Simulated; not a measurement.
# Generalised stacking fault on (110) of a LiCl-LiBr solid solution (56 atoms) in motion, part 2 of 2

How do the atoms of generalised stacking fault on (110) of a LiCl-LiBr solid solution (56 atoms) move, and what local order do they keep?

Kohn-Sham DFT, LDA, PAW (set soft_2), plane waves.

The cell: 28 Li, 10 Br and 18 Cl. The cell is under 6 Å thick along one periodic direction. The host structure and its lattice constant were typed by rule, without a check against the phase diagram.

So far. Step 3 (Dynamics started at 600 K): Over the second half of 86 fs the temperature averages 337 K with swings of 14 K r.m.s. The conserved energy stays within 0.017 meV/atom, peak to peak. From first frame to last Li has the largest mean square displacement, 0.15 Å² at the end; the farthest move is 0.75 Å. The mean temperature of 337 K lies well off the 600 K of the input, so the thermostat hasn't yet brought the run to equilibrium. The run spans 0.09 ps, too short for its means to be equilibrium values.

### Step 4. Distances and neighbours late in the run

The g(r) is a mean over the second half; what follows it is taken at the last frame.

Bonds before and after, by the cutoffs listed below:

```csv
pair,bonds before,bonds after,mean before (Å),mean after (Å),spread before (Å),spread after (Å)
Li-Br,57,57,2.613,2.662,0.084,0.165
```

Density 2.63 g/cm³, 18.40 Å³ an atom.

Mean of 16 frames. g(r), total and by pair (bins of 0.2 Å):

```csv
r (Å),total,Li-Li,Li-Cl,Li-Br,Cl-Cl,Cl-Br,Br-Br
2.10,0.08,0.00,0.24,0.00,0.00,0.00,0.00
2.30,1.19,0.00,3.37,0.62,0.00,0.00,0.00
2.50,2.06,0.00,4.08,4.17,0.00,0.00,0.00
2.70,1.68,0.00,2.92,4.13,0.00,0.00,0.00
2.90,0.92,0.05,1.61,2.17,0.00,0.00,0.00
3.10,0.43,0.51,0.68,0.45,0.00,0.00,0.00
3.30,0.71,1.63,0.04,0.19,1.69,0.58,0.56
3.50,1.50,3.16,0.07,0.19,3.28,2.17,2.01
3.70,1.92,2.65,0.03,0.16,3.98,4.97,7.40
3.90,1.39,2.23,0.23,0.25,3.18,2.96,1.37
4.10,0.75,1.29,0.45,0.38,0.63,1.01,1.25
4.30,0.76,0.80,0.94,1.02,0.19,0.38,0.26
4.50,0.89,0.33,1.64,1.42,0.07,0.15,0.00
4.70,0.74,0.24,1.23,1.52,0.03,0.06,0.00
4.90,0.45,0.31,0.68,0.61,0.20,0.15,0.15
5.10,0.45,0.48,0.33,0.33,0.56,0.82,0.50
5.30,1.08,1.47,0.60,0.35,2.36,1.01,3.07
5.50,0.83,0.43,1.48,1.08,0.18,0.34,0.16
5.70,1.31,0.35,2.42,2.35,0.02,0.15,0.02
5.90,1.65,0.70,2.69,2.87,0.40,0.30,0.50
6.10,1.42,1.22,1.74,1.87,0.90,0.95,0.68
6.30,1.52,1.91,0.81,0.84,2.21,2.87,2.68
6.50,1.27,1.81,0.40,0.43,2.61,2.52,1.63
6.70,0.78,1.57,0.06,0.14,1.32,1.33,1.81
6.90,0.45,0.92,0.08,0.05,0.91,0.68,0.42
7.10,0.31,0.56,0.06,0.15,0.40,0.51,0.86
7.30,0.47,0.73,0.22,0.26,0.59,0.89,0.30
7.50,1.04,1.26,0.75,0.79,1.69,0.96,2.02
```

Bonds by pair of elements; cutoffs follow the first minimum of g(r), held within bounds set by covalent radii, and pairs that aren't listed don't count as bonded:

```csv
pair A-B,cutoff (Å),bonds,mean length (Å),spread (Å),shortest (Å),B about A,A about B
Li-Cl,3.06,100,2.60,0.195,2.15,3.57,5.56
Li-Br,3.3,57,2.66,0.165,2.34,2.04,5.7
```

The cutoff for Li-Cl falls short of the minimum of g(r), so counts run low and odd coordinations can be artefacts.

How many atoms have how many bonded neighbours:

```csv
element,mean,3,4,5,6
Br,5.7,0,0,3,7
Cl,5.56,0,1,6,11
Li,5.61,1,1,6,20
```

Bond angles, per cent of each kind in bins of 5°:

```csv
angle (°),Li-Cl-Li,Br-Li-Cl,Cl-Li-Cl,Li-Br-Li,Br-Li-Br
65–70,0.0,0.0,0.0,0.7,0.0
70–75,0.4,0.0,1.3,1.5,0.0
75–80,3.5,3.0,7.1,7.4,5.9
80–85,16.0,10.4,12.3,11.9,15.7
85–90,19.9,22.6,18.8,17.0,21.6
90–95,22.5,18.3,20.1,17.8,17.6
95–100,9.5,18.9,11.7,11.9,11.8
100–105,5.2,6.7,5.8,8.2,2.0
105–110,2.2,1.2,1.3,3.0,0.0
110–115,0.4,1.2,0.0,0.0,0.0
115–120,0.4,0.0,0.6,0.7,0.0
120–125,0.0,0.0,0.0,0.0,0.0
125–130,0.0,0.0,0.6,0.0,0.0
130–135,0.4,0.0,0.0,0.0,0.0
135–140,0.0,0.6,0.0,0.0,0.0
140–145,0.0,0.0,0.0,0.0,0.0
145–150,0.0,0.0,0.0,1.5,3.9
150–155,0.4,0.6,0.0,1.5,2.0
155–160,1.3,0.0,0.6,0.7,2.0
160–165,5.2,4.9,5.2,1.5,2.0
165–170,2.6,4.3,3.2,5.9,7.8
170–175,6.1,4.9,7.1,7.4,7.8
175–180,3.9,2.4,3.9,1.5,0.0
```

Bond angles (no mean is given where the spread exceeds 20°):

```csv
angle,count,mean (°),spread (°)
Li-Cl-Li,231,-,-
Br-Li-Cl,164,-,-
Cl-Li-Cl,154,-,-
Li-Br-Li,135,-,-
Br-Li-Br,51,-,-
```

Bond length by coordination (bonds to H left out):

```csv
element,coordination,atoms,mean bond length (Å)
Br,5,3,2.65
Br,6,7,2.67
Cl,4,1,2.44
Cl,5,6,2.59
Cl,6,11,2.61
Li,3,1,2.26
Li,4,1,2.57
Li,5,6,2.61
Li,6,20,2.63
```

### Step 5. Single point at the last frame

The last frame is solved again with fuller output, to read the electronic structure of a thermally displaced geometry.

input.yaml

```yaml
crystal:
  lattice:
    - [7.44767, 0.0, 0.0]
    - [0.0, 5.2663, 0.0]
    - [2.79288, 0.0, 26.26686]
  atoms:
    - { symbol: Li, position: [0.61846, 0.99948, 0.98803] }
    - { symbol: Br, position: [0.76181, 0.00858, 0.06285] }
    - { symbol: Li, position: [0.93847, 0.98073, 0.13613] }
    - { symbol: Cl, position: [0.68401, 0.98513, 0.21526] }
    [... 46 atom lines left out ...]
    - { symbol: Li, position: [0.53105, 0.49095, 0.62796] }
    - { symbol: Br, position: [0.25365, 0.46367, 0.70722] }
    - { symbol: Li, position: [0.41739, 0.4752, 0.77868] }
    - { symbol: Br, position: [0.14637, 0.53756, 0.84679] }
    - { symbol: Li, position: [0.3676, 0.52113, 0.92366] }
    - { symbol: Br, position: [0.10359, 0.4717, 0.99152] }
kpoints:
  mp_grid: { grid: [2, 3, 1] }
hamiltonian:
  xc: lda
scf:
  occupations: { method: fermi_dirac, width: 0.05 }
output:
  forces: true
  stress: true
  populations: true
  dos:
    method: { smearing: { sigma: 0.15 } }
    de: 0.1
    projected: { site_lists: { Br: [Br], Cl: [Cl], Li: [Li] } }
  eigenvalues: true
  write_density: true
  write_potential: true
  volumetric_format: npy
  elf: true
```

On the command line:

```
dft run input.yaml --threads 4 --pin off --max-ram 8192MiB --backend cpu --events-out ev --progress --plain --runs-dir out
```

Numbers of over 12 decimals in the logs are rounded to 6 here.

Log:

```text
[...]
Crystal: 56 atoms, lattice volume = 1030.230 Å³
Basis set: ecut = 420 eV, 20203 PW (Γ)
Bands: 196, of which v1, the nominal top of the filled ones, is band 140 counted from 1 (139 counted from 0)
Symmetry: 1 space group operations
[...]
k-points: 4 of 6 (time reversal used)
[...]
SCF iter   1: F=—  HF=-51472.468918 eV  |F-HF|=—  |Δ(HF+E_count)|=         —  Δρ=6.07e-3  dr2=3.20e-1  ethr=1.77e-3  ⟨swp⟩=8.0  Hψ=3996  notcnv=0  defer=117
[...]
SCF iter   8: F=-51472.258564 eV  HF=-51472.258564 eV  |F-HF|=3.99e-8  |Δ(HF+E_count)|=   1.37e-7  Δρ=1.50e-6  dr2=5.57e-8  ethr=3.57e-11  ⟨swp⟩=24.8  Hψ=7454  notcnv=0
SCF 1 converged in 8 iterations: F = -51472.258564 eV  dr2 = 5.57e-8
[...]
SCF converged after 8 iterations
Free energy (F): -51472.258564 eV
[...]
Internal energy: -51472.258564 eV  (E = F + TS)
E sigma→0 (E₀):  -51472.258564 eV
Fermi energy:    4.355158 eV
[...]
--- Forces (eV/Å), atoms counted from 1 ---
  atom   1  Li    -0.32357682    -0.03106427    -0.28453948
  atom   2  Br     0.15368728    -0.06502989     0.47182912
  atom   3  Li     0.21357293     0.08849102     0.54120881
  atom   4  Cl    -0.28912511     0.38171981    -0.13174464
  atom   5  Li     0.17159696    -0.16320568    -0.37358749
  atom   6  Cl     0.02375899    -0.26370572     0.03788838
  atom   7  Li    -0.10486017     0.02432087     0.29428686
  atom   8  Cl    -0.58909803    -0.04978632    -0.53946749
  atom   9  Li    -0.13018933     0.01055471     0.12386728
  atom  10  Cl    -0.43165180     0.49467701     0.16888300
  atom  11  Li    -0.05285064    -0.04858616    -0.17784321
  atom  12  Cl    -0.33478796    -0.65668835     0.65612993
  atom  13  Li    -0.41582976    -0.02514674     0.04686370
  atom  14  Cl    -0.50280960     0.01992433     0.08517844
[...]
atom  55  Li     0.48585093    -0.07011213    -0.08123427
  atom  56  Br     0.28409019     0.00190845     0.23776711
  max |Σ_I F_I| component: 2.12e-4 eV/Å
--- Stress (GPa, compression-positive) ---
       -1.259727      -0.184314       0.290765
       -0.184314      -1.938984      -0.176972
        0.290765      -0.176972      -1.001301
  P = ⅓ Tr σ = -1.4000 GPa (-14.000 kbar)
--- Band table (eV) ---
[...]
--- Löwdin populations: 56 sites ---
  site symbol       q [e]
     0     Li      2.3366
     1     Br      7.5391
     2     Li      2.3571
[...]
55     Br      7.5196
  spilling = 0.007474 (of n_electrons = 280.000000)
```

The job ended after 45 s (4 threads of Intel Xeon Platinum 8488C (Sapphire Rapids), shared host; peak memory 3 GiB; 2.4 min of CPU time).

Numbers from this run:

```
free energy                                      : -51472.2586 eV
free energy per atom                             : -919.1475 eV/atom
SCF cycles                                       : 8
pressure                                         : -1.4 GPa
r.m.s. force component                           : 0.3065 eV/Å
longest force                                    : 1.01 eV/Å
Fermi energy                                     : 4.355 eV
gap (highest filled to lowest empty level) : 4.102 eV
spilling of the projection                       : 0.007474
```

Length of the force by element:

```csv
element,coordination,atoms,mean length of the force (eV/Å),spread,least,most
Br,all,10,0.581,0.277,0.0881,1.01
Cl,all,18,0.561,0.258,0.138,0.987
Li,all,28,0.371,0.182,0.0778,0.860
```

Löwdin charges by element (they lack the spilled electrons, 0.037 e an atom on average):

```csv
element,coordination,atoms,mean charge (e),spread,least,most
Br,all,10,-0.530,0.009,-0.545,-0.515
Cl,all,18,-0.607,0.0083,-0.625,-0.596
Li,all,28,0.654,0.0137,0.617,0.684
```

States in the cell by windows of 1 eV, zero at the Fermi level; the larger projections on atomic orbitals stand beside the total:

```csv
from (eV),to (eV),total,Cl p,Br p,Li s,Cl s,Br s
-18,-17,0.0,0.0,0.0,0.0,0.0,0.0
-17,-16,16.0,0.0,0.0,1.9,9.1,5.0
-16,-15,35.7,0.0,0.0,2.5,21.4,11.7
-15,-14,4.2,0.0,0.0,0.1,2.8,1.3
-14,-7,0.0,0.0,0.0,0.0,0.0,0.0
-7,-6,3.4,2.0,1.1,0.3,0.0,0.0
-6,-5,38.6,24.9,10.2,2.8,0.2,0.1
-5,-4,46.7,29.4,14.6,1.7,0.2,0.2
-4,-3,54.2,34.9,17.8,0.6,0.1,0.1
-3,-2,24.8,11.6,12.8,0.1,0.0,0.0
-2,-1,0.2,0.0,0.2,0.0,0.0,0.0
-1,1,0.0,0.0,0.0,0.0,0.0,0.0
1,2,0.2,0.0,0.0,0.1,0.0,0.0
2,3,3.9,0.2,0.1,1.6,0.2,0.2
3,4,16.6,0.5,0.4,5.9,0.6,0.4
4,5,31.3,0.7,0.5,10.0,0.6,0.4
```

The stored curve holds about 224 of the 280 electrons; the rest, give or take the few that broadening carries across the Fermi level, lie in deeper levels below its range.

The levels nearest the highest filled one (over half full), pooled over k-points and spins:

```csv
level less the highest filled one (eV),occupation
-0.210,2
-0.0997,2
-0.043,2
-0.0126,2
-0.0073,2
0,2
4.10,0
4.69,0
4.78,0
4.83,0
4.96,0
4.97,0
```

ELF in the ca plane at fractional y = 0.014, with atoms of Li and Br and Cl within 0.2 Å of it. It is the smooth field of the valence electrons, not physical close to the nuclei.

Ten even steps from '0' (0.08 × 1e-1) to '9' (9.87 × 1e-1), each cell a mean:
```
51001588887400378888851168855886101578888510
01100246663000147888630058888884002688888730
17830001110385012454100027888850111688778740
19950011100498100000047302566512871488788840
03510356652143023320089800011102992168888720
30002688886200267764048500110000440035676300
73004888788511588888401015654200000001122058
84015886478611688788720158888630000011110189
85104787578711688788730378888861001467652048
74002688888611588888720388657873004788887300
51000268887510478888610388757873015887788620
10584024554100146776300278888873016885488730
01898100110022002222000026888740004887788730
00485001000298200000002411465402521688888520
30010145531189201211006980011007971267774100
63002578874022036665204980000005981024421340
84004788887400278888610211354300320000003993
85105886688611588888840015888741000000002893
86104885478711588558851158888874000013320120
85103788788610588658851168867885100256774100
```
Columns run along c (16.0 Å, from fractional 0.39 to 1.00 of the cell), rows up along a (7.4 Å). Atoms in or near the plane, at fractional coordinates: Li at (0.99, 0.62), Li at (0.42, 0.83), Cl at (0.50, 0.60), Li at (0.70, 0.76), Cl at (0.77, 0.49), Li at (0.84, 0.78), Cl at (0.91, 0.41), Li at (0.97, 0.15), Li at (0.44, 0.36), Cl at (0.50, 0.07), Cl at (0.64, 0.04), Li at (0.72, 0.24), Cl at (0.77, 0.98), Li at (0.84, 0.24).

Valence density in the ca plane at fractional y = 0.014, with atoms of Li and Br and Cl within 0.2 Å of it. It is the smooth field of the valence electrons, not physical close to the nuclei.

Ten steps, logarithmic in the rise over the least value, from '0' (0.0 e/Å³) to '9' (6.6 e/Å³), each cell a mean:
```
00112111389510111110001234443210012455532112
01234432379510111000244112222232001233322211
12456553234211222110487311111687200111126751
13565564210113454321377311111698300111127971
13563465310124666542123223321365212233214641
23565565310135666652111345543111123455431112
52455654210125666653112466664210124666642113
72234432100124666642112466575310125665753123
51112211113312455431002466675310124666753123
00000110158831222211001356664310013566642113
00001111169940011111100134443211112344431012
00012333235520000026740012221137731122211001
00134555421101111138971001110049961001002320
00245666531112333226851111110027841010015872
01246546542123565432311233332101211222115883
00245656542125666642112355553200013444322442
00134565531135666653112466565310124666532112
00012444321124666652112564365310135666642113
00001222211013566542112465565310135655753113
00000111144111334321001356654310024677642113
```
Columns run along c (16.0 Å, from fractional 0.00 to 0.61 of the cell), rows up along a (7.4 Å). Atoms in or near the plane, at fractional coordinates: Br at (0.06, 0.76), Li at (0.14, 0.94), Cl at (0.22, 0.68), Cl at (0.35, 0.59), Li at (0.42, 0.83), Cl at (0.50, 0.60), Li at (0.14, 0.48), Cl at (0.21, 0.16), Li at (0.27, 0.36), Br at (0.35, 0.10), Li at (0.44, 0.36), Cl at (0.50, 0.07).

Mean Löwdin charges: Br -0.53, Cl -0.61, Li +0.65 e (they miss 0.75 % of the electrons, so they add up to more than the cell's charge).

The surroundings of Br16, which bears the longest force, nearest first, numbered as they follow in the input and with coordinates relative to it.

```csv
atom,x,y,z,distance (Å),bonds,Löwdin charge (e),Fx,Fy,Fz (eV/Å)
Br16,0.00,0.00,0.00,0.00,5,-0.55,-0.46,0.44,-0.78
Li17,1.86,0.34,1.60,2.47,6,0.63,-0.03,0.01,0.28
Li29,-0.45,-2.52,0.29,2.58,5,0.64,0.20,-0.11,-0.01
Li3,-2.18,0.08,1.38,2.58,6,0.64,0.21,0.09,0.54
Li29,-0.45,2.74,0.29,2.79,5,0.64,0.20,-0.11,-0.01
Li15,-1.10,0.10,-3.04,3.23,5,0.66,-0.29,-0.03,0.31
Br44,1.48,-2.26,1.83,3.26,5,-0.54,0.45,-0.48,-0.19
Cl18,-0.35,0.46,3.44,3.48,6,-0.62,-0.19,-0.23,0.10
Li1,2.47,0.18,-2.52,3.53,5,0.66,-0.32,-0.03,-0.28
Br2,-3.70,0.23,-0.55,3.75,5,-0.54,0.15,-0.07,0.47
Br2,3.75,0.23,-0.55,3.79,5,-0.54,0.15,-0.07,0.47
Br56,-1.36,-2.60,-2.42,3.80,6,-0.52,0.28,0.00,0.24
Br44,1.48,3.01,1.83,3.82,5,-0.54,0.45,-0.48,-0.19
Br56,-1.36,2.67,-2.42,3.85,6,-0.52,0.28,0.00,0.24
Cl30,-2.25,2.62,1.77,3.88,6,-0.60,-0.01,0.43,-0.45
Cl30,-2.25,-2.65,1.77,3.90,6,-0.60,-0.01,0.43,-0.45
```

The column of bonds counts only the pairs Li-Cl within 3.06 Å, Li-Br within 3.30 Å; other neighbours, such as metal atoms beside each other in a compound, aren't counted, and periodic images can show an atom twice.

### Step 6. Results

| Quantity | Value |
| --- | --- |
| mean temperature, second half | 337.3 K |
| temperature swing, second half | 14.02 K |
| slope of the conserved energy against time, by least squares | 0.1152 meV/atom/ps |
| free energy per atom | -919.1475 eV/atom |
| density | 2.63 g/cm³ |
| pressure | -1.4 GPa |
| r.m.s. force component | 0.3065 eV/Å |
| gap (highest filled to lowest empty level) | 4.102 eV |
| wall time of the 3 DFT runs | 6.4 min |

**Reading.** Over the second half of 86 fs the temperature averages 337 K with swings of 14 K r.m.s. The conserved energy stays within 0.017 meV/atom, peak to peak. The mean temperature of 337 K lies well off the 600 K of the input, so the thermostat hasn't yet brought the run to equilibrium. The run spans 0.09 ps, too short for its means to be equilibrium values. The highest filled and lowest empty levels differ by 4.10 eV on the run's k-points; the mesh holds the band edges only if they fold onto it, so the gap at this level can be narrower or closed, while local or semilocal functionals tend to narrow gaps against experiment.

Caveats: The dynamics ran on a 1×2×1 mesh and the single point on 2×3×1, so their forces and energies differ by that too. The pressure of a single frame lacks the kinetic term, about 0.25 GPa here.

[Logs are printed without paths, hosts, clocks, repeated set-up lines and the standing remarks that a program may print on its own settings, such as how far it seeks lower states.]

[Hosts, paths, dates, database ids (printed as entryN), source tags and the programs' standing remarks are cut or masked in the printed files.]
